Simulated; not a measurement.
# Gate voltage at the highest density: graphene bilayer, AB

A layer charged from two gates alike needs a voltage that grows with the carrier density; the slope is e over the total capacitance.

How it was computed: unnamed code, plane waves with PAW datasets (the program's set soft_2), PBE-D3(BJ); isolated slab, charged sheets 4 Å from the outer atoms behind model barriers, atoms held, Fermi-Dirac smearing of 0.02585 eV. The voltage is that of the gates (their mean) against the layer's Fermi level, from the uncharged case, which has no gap over 0.05 eV.

```tsv
run	added electrons (10¹³ per cm²)	gate voltage (V)
run 1	−1.00	−0.44
run 2	−2.00	−0.81
run 3	−4.00	−1.48
run 4	−7.00	−2.43
run 5	−11.00	?
```

Q: Estimate the withheld value from the rows shown.

A least-squares line through the 4 rows shown has slope 0.3300 and intercept −0.1350; no row lies more than 0.03 V off it. The capacitance is 1.602/0.3300 = 4.86 µF/cm², against 4.43 µF/cm² for plates 4 Å apart in vacuum on both sides; it is the larger, as where the added charge has its centre outside the outer atoms (not examined here). The line misses the origin, so the series is curved at low densities. At −11.00 it gives 0.3300 × (−11.00) + (−0.1350) = −3.77 V, beyond the rows fitted. Rounding and scatter of the rows alone allow about ±0.063 V there.

The run itself gives −3.65 V: a miss of +0.12 V, or 3.3 % of the value. The capacitance rises towards the highest density, as where a small density of states, a quantum capacitance in series, grows with doping.

Caveats: The gates are model sheets, not atoms, and low densities sample few k-points.

Wall times in the study that this comes from, which may hold more runs than are used here (PBE-D3(BJ), C, 4 atoms, cutoff 420 eV), all on 4 threads of Intel Xeon 6975P-C (Granite Rapids), shared host:

| run | charge | k-mesh | wall time |
| --- | --- | --- | --- |
| cell relaxation | 0 | 18×18×1 | 4.2 s |
| SCF, bands and DOS | 0 | 114×114×1 | 44 s |
| SCF and bands | +0.005264 | 114×114×1 | 45 s |
| SCF and bands | +0.010528 | 114×114×1 | 46 s |
| SCF and bands | +0.021054 | 114×114×1 | 45 s |
| SCF and bands | +0.036846 | 114×114×1 | 46 s |
| SCF and bands | +0.0579 | 114×114×1 | 46 s |
| SCF, bands and DOS | -0.010528 | 114×114×1 | 54 s |
| SCF, bands and DOS | -0.031582 | 114×114×1 | 51 s |

[Logs are printed without paths, hosts, clocks, repeated set-up lines and the standing remarks that a program may print on its own settings, such as how far it seeks lower states.]
